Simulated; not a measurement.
# Ir(111) / 3.5 Å vacuum / Pt(111): current against voltage, part 2 of 2

Do two unlike metals across vacuum rectify? Test case: Ir(111) / 3.5 Å vacuum / Pt(111).

unnamed code; plane-wave DFT, LDA, PAW files; density and current solved under bias between two reservoirs (Landauer), atoms on ideal sites; PAW set soft_1.

So far: Set-up; Current against voltage.

## (2) Current against voltage (continued)

Valence density in the ca plane at fractional y = 0.667, with atoms of Ir and Pt within 0.2 Å of it. It is the smooth field of the valence electrons, not physical close to the nuclei.

Ten steps, logarithmic in the rise over the least value, from '0' (0 e/Å³) to '9' (10 e/Å³), each cell a mean:
```
32235654335664323332100013565422233322356542
32235664335664323332100013565422233322356542
54334553334553334654200013454323466432345532
86333332223333347886310012333224688742233321
97422222112222358998510001222225899853222211
97422222112222358998510001222225899853222211
86333332223333347887410012333224789742233321
54334543234543335664200013454323466532345432
```
Columns run along c (16.0 Å, from fractional 0.36 to 0.61 of the cell), rows up along a (2.7 Å). Atoms in or near the plane, at fractional coordinates: Ir at (0.46, 0.33), Pt at (0.55, 0.33).

The biased cycles converged, and the potential of a lead differs from one period to the next by at most 55 meV, more than the few hundredths of an eV wanted.

By hand: at 1.6 V the transmission averages 0.385 per spin between −V/2 and V/2, so I ≈ G0 T V = 7.748×10⁻⁵ S × 0.385 × 1.6 V = 4.8e-5 A, against 4.8e-5 A from the program's sum.

## (3) Differences of the sweep

This step: plane-wave DFT, LDA, PAW files; density and current solved under bias between two reservoirs (Landauer), differences of the sweep; PAW set soft_1.

The dI/dV by differences by bias:

```csv
bias (V),dI/dV by differences (G0 a cell)
-1.200,0.421
-0.400,0.621
0.400,0.396
1.200,0.372
```

Rectification, by row:

```csv
|V| (V),I(+V) / |I(-V)|
0.8,0.6373
1.6,0.7364
```

## (4) The same junction, with changed settings

The run is repeated with changed settings as a check of sensitivity.

This step: plane-wave DFT, PBEsol, PAW files; density and current solved under bias between two reservoirs (Landauer), atoms on ideal sites; changed: basis.ecutwfc = "200 eV", hamiltonian.xc = "pbesol"; PAW set soft_1.

Input file input.yaml:

```yaml
crystal:
  lattice:
    - [2.7148657757, 0.0, 0.0]
    - [-1.3574328878, 2.3511427296, 0.0]
    - [0.0, 0.0, 63.2916317932]
  atoms:
    - { symbol: Ir, position: [0.0, 0.0, 0.1105991393] }
    - { symbol: Ir, position: [0.3333333333, 0.6666666667, 0.145622389] }
    - { symbol: Ir, position: [0.6666666667, 0.3333333333, 0.1806456387] }
    - { symbol: Ir, position: [0.0, 0.0, 0.2156688883] }
    - { symbol: Ir, position: [0.3333333333, 0.6666666667, 0.250692138] }
    - { symbol: Ir, position: [0.6666666667, 0.3333333333, 0.2857153877] }
    - { symbol: Ir, position: [0.0, 0.0, 0.3207386374] }
    - { symbol: Ir, position: [0.3333333333, 0.6666666667, 0.3557618871] }
    - { symbol: Ir, position: [0.6666666667, 0.3333333333, 0.3907851368] }
    - { symbol: Ir, position: [0.0, 0.0, 0.4258083865] }
    - { symbol: Ir, position: [0.3333333333, 0.6666666667, 0.4608316362] }
    - { symbol: Pt, position: [0.0, 0.0, 0.5161312058] }
    - { symbol: Pt, position: [0.3333333333, 0.6666666667, 0.5534581713] }
    - { symbol: Pt, position: [0.6666666667, 0.3333333333, 0.5907851368] }
    - { symbol: Pt, position: [0.0, 0.0, 0.6281121023] }
    - { symbol: Pt, position: [0.3333333333, 0.6666666667, 0.6654390678] }
    - { symbol: Pt, position: [0.6666666667, 0.3333333333, 0.7027660333] }
    - { symbol: Pt, position: [0.0, 0.0, 0.7400929988] }
    - { symbol: Pt, position: [0.3333333333, 0.6666666667, 0.7774199642] }
    - { symbol: Pt, position: [0.6666666667, 0.3333333333, 0.8147469297] }
    - { symbol: Pt, position: [0.0, 0.0, 0.8520738952] }
    - { symbol: Pt, position: [0.3333333333, 0.6666666667, 0.8894008607] }
kpoints:
  mp_grid: { grid: [8, 8, 1] }
hamiltonian:
  xc: pbesol
  pseudopotentials: { kind: paw, paw: { folder: soft_1 }, xc_functional: pbe }
scf:
  occupations: { method: fermi_dirac, width: 0.1 }
  max_iter: 80
output:
  current_voltage:
    leads: [[4, 5], [15, 16]]
    bias: [0.8, -0.8, 1.6, -1.6]
    kmesh: [24, 24]
    de: 0.036
    electrode_ends: [10, 11]
  write_potential: true
  write_density: true
  volumetric_format: npy
basis:
  ecutwfc: "200 eV"
```

Launch:

```
$ dft run input.yaml --threads 4 --pin off --max-ram 15360MiB --backend cpu --events-out ev --progress --plain --runs-dir out
```

Numbers of over 12 decimals in the logs are rounded to 6 here.

Output:

```text
Warning: basis.ecutwfc = 200 eV is below the records' recommended 420 eV, and the density's cutoff is lower with it unless basis.ecutrho_ratio is high enough to keep the records' density cutoff: compare with a run at a higher cutoff
Warning: basis.ecutrho_ratio 4 (ecutrho = 800 eV, dense FFT grid 15×15×300): the grid does not resolve the core-correction charge of Ir (measure 0.09 e/Å^2.5); warned from 0.08. The energy and each atom's force then go with where the atoms sit on the grid: [figures from the program's tests cut] If this deck is also warned that a cutoff or its ratio is below what is recommended, mend that before anything below. First try basis.xc_grid, which is 1 on this run (the dense grid itself), where it is not refused (2, then 3). Above 1 the core-correction charge is laid on the exchange–correlation grid, and this warning is never given, whether or not the level is enough: [rest of the remark cut]
[...]
Crystal: 22 atoms, lattice volume = 403.993 Å³
Basis set: ecut = 200 eV, 2599 PW (Γ)
Bands: 231, of which v1, the nominal top of the filled ones, is band 193 counted from 1 (192 counted from 0)
Symmetry: 6 space group operations
[...]
k-points: 10 of 64 (time reversal used)
[...]
SCF iter   1: F=—  HF=-265902.946734 eV  |F-HF|=—  |Δ(HF+E_count)|=         —  Δρ=2.22e-1  dr2=2.51e4  ethr=3.10e-3  ⟨swp⟩=5.9  Hψ=7938  notcnv=0  defer=68
[...]
SCF iter  14: F=-265851.266065 eV  HF=-265851.266065 eV  |F-HF|=8.59e-8  |Δ(HF+E_count)|=   2.42e-8  Δρ=2.37e-6  dr2=9.19e-8  ethr=2.60e-11  ⟨swp⟩=11.6  Hψ=7472  notcnv=0
SCF 1 converged in 14 iterations: F = -265851.266065 eV  dr2 = 9.19e-8
[...]
bias +0 V, iteration  1: dr2 1.74e-1 eV, mean Fermi level 18.1472 eV
bias +0 V, iteration  2: dr2 3.65e-3 eV, mean Fermi level 18.1460 eV
bias +0 V, iteration  3: dr2 1.62e-3 eV, mean Fermi level 18.1481 eV
bias +0 V, iteration  4: dr2 3.88e-4 eV, mean Fermi level 18.1486 eV
bias +0 V, iteration  5: dr2 7.79e-5 eV, mean Fermi level 18.1489 eV
bias +0 V, iteration  6: dr2 9.26e-6 eV, mean Fermi level 18.1490 eV
bias +0 V, iteration  7: dr2 7.04e-7 eV, mean Fermi level 18.1489 eV
bias +0 V, iteration  8: dr2 3.53e-7 eV, mean Fermi level 18.1489 eV
bias +0 V, iteration  9: dr2 5.96e-8 eV, mean Fermi level 18.1489 eV
bias +0.8 V, iteration  1: dr2 3.80e3 eV, mean Fermi level 18.2141 eV
bias +0.8 V, iteration  2: dr2 4.32e2 eV, mean Fermi level 18.1987 eV
bias +0.8 V, iteration  3: dr2 3.79e0 eV, mean Fermi level 18.1538 eV
bias +0.8 V, iteration  4: dr2 1.29e-1 eV, mean Fermi level 18.1622 eV
bias +0.8 V, iteration  5: dr2 3.64e-3 eV, mean Fermi level 18.1633 eV
bias +0.8 V, iteration  6: dr2 4.36e-4 eV, mean Fermi level 18.1630 eV
bias +0.8 V, iteration  7: dr2 8.30e-4 eV, mean Fermi level 18.1626 eV
bias +0.8 V, iteration  8: dr2 2.32e-4 eV, mean Fermi level 18.1627 eV
bias +0.8 V, iteration  9: dr2 1.74e-5 eV, mean Fermi level 18.1628 eV
bias +0.8 V, iteration 10: dr2 8.39e-7 eV, mean Fermi level 18.1628 eV
bias +0.8 V, iteration 11: dr2 8.00e-7 eV, mean Fermi level 18.1628 eV
bias +0.8 V, iteration 12: dr2 8.31e-8 eV, mean Fermi level 18.1628 eV
bias -0.8 V, iteration  1: dr2 4.06e1 eV, mean Fermi level 18.1461 eV
bias -0.8 V, iteration  2: dr2 1.71e0 eV, mean Fermi level 18.1381 eV
bias -0.8 V, iteration  3: dr2 7.10e-1 eV, mean Fermi level 18.1420 eV
bias -0.8 V, iteration  4: dr2 4.09e-2 eV, mean Fermi level 18.1407 eV
bias -0.8 V, iteration  5: dr2 2.36e-3 eV, mean Fermi level 18.1407 eV
bias -0.8 V, iteration  6: dr2 3.56e-4 eV, mean Fermi level 18.1392 eV
bias -0.8 V, iteration  7: dr2 3.23e-5 eV, mean Fermi level 18.1394 eV
bias -0.8 V, iteration  8: dr2 2.34e-5 eV, mean Fermi level 18.1396 eV
bias -0.8 V, iteration  9: dr2 2.05e-6 eV, mean Fermi level 18.1395 eV
bias -0.8 V, iteration 10: dr2 5.12e-7 eV, mean Fermi level 18.1395 eV
bias -0.8 V, iteration 11: dr2 8.25e-8 eV, mean Fermi level 18.1395 eV
bias +1.6 V, iteration  1: dr2 2.05e2 eV, mean Fermi level 18.1941 eV
bias +1.6 V, iteration  2: dr2 3.34e2 eV, mean Fermi level 18.1687 eV
bias +1.6 V, iteration  3: dr2 6.23e1 eV, mean Fermi level 18.1853 eV
bias +1.6 V, iteration  4: dr2 1.98e-1 eV, mean Fermi level 18.1865 eV
bias +1.6 V, iteration  5: dr2 6.17e-1 eV, mean Fermi level 18.1854 eV
bias +1.6 V, iteration  6: dr2 2.13e-2 eV, mean Fermi level 18.1862 eV
bias +1.6 V, iteration  7: dr2 1.20e-1 eV, mean Fermi level 18.1846 eV
bias +1.6 V, iteration  8: dr2 3.68e-2 eV, mean Fermi level 18.1846 eV
[...]
bias -1.6 V, iteration  6: dr2 7.25e-2 eV, mean Fermi level 18.1463 eV
bias -1.6 V, iteration  7: dr2 3.28e-2 eV, mean Fermi level 18.1431 eV
bias -1.6 V, iteration  8: dr2 1.55e-2 eV, mean Fermi level 18.1451 eV
bias -1.6 V, iteration  9: dr2 1.55e-3 eV, mean Fermi level 18.1488 eV
bias -1.6 V, iteration 10: dr2 2.03e-4 eV, mean Fermi level 18.1470 eV
bias -1.6 V, iteration 11: dr2 2.25e-4 eV, mean Fermi level 18.1461 eV
bias -1.6 V, iteration 12: dr2 2.08e-5 eV, mean Fermi level 18.1462 eV
bias -1.6 V, iteration 13: dr2 7.78e-6 eV, mean Fermi level 18.1462 eV
bias -1.6 V, iteration 14: dr2 7.41e-7 eV, mean Fermi level 18.1462 eV
bias -1.6 V, iteration 15: dr2 9.98e-7 eV, mean Fermi level 18.1461 eV
bias -1.6 V, iteration 16: dr2 1.80e-7 eV, mean Fermi level 18.1462 eV
bias -1.6 V, iteration 17: dr2 2.97e-8 eV, mean Fermi level 18.1462 eV
transmission: 169 of 1647 steps passed
transmission: 331 of 1647 steps passed
[...]
transmission: 1647 of 1647 steps passed
[...]
SCF converged after 14 iterations
Free energy (F): -265851.266065 eV
[...]
Internal energy: -265850.124816 eV  (E = F + TS)
E sigma→0 (E₀):  -265850.695440 eV
Entropy (-TS):   -1.141249 eV (-51.875 meV/atom)
Fermi energy:    18.145506 eV
[...]
--- Band table (eV; the first three rows and the last of 10) ---
  k-point 0: bands = [... 189 lower, 17.2101, 17.2271, 17.2271, 17.3999, 17.4118, 17.4118, 17.4304, 17.4304, ... 34 higher]
  k-point 1: bands = [... 189 lower, 16.8798, 16.9118, 17.0223, 17.1337, 17.2413, 17.2474, 17.3182, 17.4352, ... 34 higher]
  k-point 2: bands = [... 189 lower, 17.0900, 17.1320, 17.2695, 17.2834, 17.2962, 17.4561, 17.4803, 17.6075, ... 34 higher]
  k-point 9: bands = [... 189 lower, 18.1325, 18.2469, 18.4174, 18.4575, 18.6397, 18.6539, 18.6877, 18.8080, ... 34 higher]
--- Current–voltage curve ---
[...]
electrodes : end at 29.17 and 32.67 Å
  density    : 252 bands, filled at a thermal energy of 1.000e-1 eV; current at 300 K
[...]
-0.8    -2.0224e-5          -2.0109e-5           -2.0224e-5       6.7358e-9     -0.555          -8.43e-3           40.4   11
[...]
-1.6    -4.5479e-5          -4.5603e-5           -4.5465e-5       4.4637e-8     -1.244          -1.61e-2           39.0   17
  At 0 V the conductance is 2.5450e-5 S, 3.9871e14 S/m².
```

Wall time 6.6 min (4 threads of Arm Neoverse V1, shared host); peak memory 1.3 GiB; 23 min of CPU time.

Residual by cycle:

cycle, log10 residual and a bar from the least value:
```
        1        4.4 ##############################
        2        3.7 ############################
        3        3.4 ###########################
        5        2.3 ########################
        6        1.8 #######################
        7        0.1 ###################
        8       -1.9 ##############
        9       -2.3 ############
       10       -2.2 #############
       12       -5.3 #####
       13       -6.3 ##
       14       -7.0
```

The run finished with changed settings (basis.ecutwfc = "200 eV" and hamiltonian.xc = "pbesol"); it serves as a test.

Side by side:

| quantity | this run | sound run | difference |
| --- | --- | --- | --- |
| Fermi energy (eV) | 18.146 | 17.998 | 0.147 |
| conductance at 0 V (S/m²) | 3.987e14 | 6.280e14 | -2.3e14 |
| conductance at 0 V per cell (G₀) | 0.32847 | 0.51735 | -0.189 |
| current at 0.8 V (A) | 2.143e-5 | 2.452e-5 | -3.1e-6 |
| voltage drop at 0.8 V (V) | 0.68389 | 0.69548 | -0.0116 |
| current at -0.8 V (A) | -2.022e-5 | -3.848e-5 | 1.8e-5 |
| voltage drop at -0.8 V (V) | -0.55518 | -0.60898 | 0.0538 |
| current at 1.6 V (A) | 4.495e-5 | 4.756e-5 | -2.6e-6 |
| voltage drop at 1.6 V (V) | 1.3824 | 1.3948 | -0.0124 |
| current at -1.6 V (A) | -4.548e-5 | -6.458e-5 | 1.9e-5 |

The two runs differ clearly in the conductance at 0 V: 4.0e14 S/m² against 6.3e14 S/m².

## (5) Results

- conductance at 0 V: 6.3e14 S/m²
- current density at -1.6 V: -1.01e15 A/m²
- current density at -0.8 V: -6.03e14 A/m²
- current density at 0.8 V: 3.84e14 A/m²
- current density at 1.6 V: 7.45e14 A/m²
- voltage drop at 1.6 V: 1.39 V

**Reading.** The junction passes 7.5e14 A/m² at 1.6 V and has a conductance of 6.3e14 S/m² at 0 V. With 0.52 G0 per surface cell the junction passes 34 % of the leads' 1.5 channels, far from deep tunnelling. 87.2 % of the bias falls between the cuts in the two leads at 1.6 V, the rest at the reservoirs. From 0.8 to 1.6 V in size, I/V changes by a factor of 0.97 on the positive branch (near linear) and 0.84 on the negative one (sublinear). The conductance at 0 V is 1.3 times I/V at 0.8 V: the window of that bias is wider than the energies solved at 0 V, so the cause isn't traced. At ±1.6 V the current is 1.4 times larger when the upper lead has the higher Fermi level, and the half mesh gives the same sense (1.4). The leads' potential fails to repeat by up to 55 meV, more than the few hundredths of an eV wanted. On every other k-point the current differs by up to 3.4 % (at 1.6 V), a sign, though no proof, that the mesh serves. Spin-orbit coupling is left out, which matters for Ir and Pt. Pt(111) is compressed by 2.1 % in plane to fit Ir(111), at its own atomic volume.

[Logs are printed without paths, hosts, clocks, repeated set-up lines and the standing remarks that a program may print on its own settings, such as how far it seeks lower states.]

[Hosts, paths, dates, database ids (printed as entryN), source tags and the programs' standing remarks are cut or masked in the printed files.]
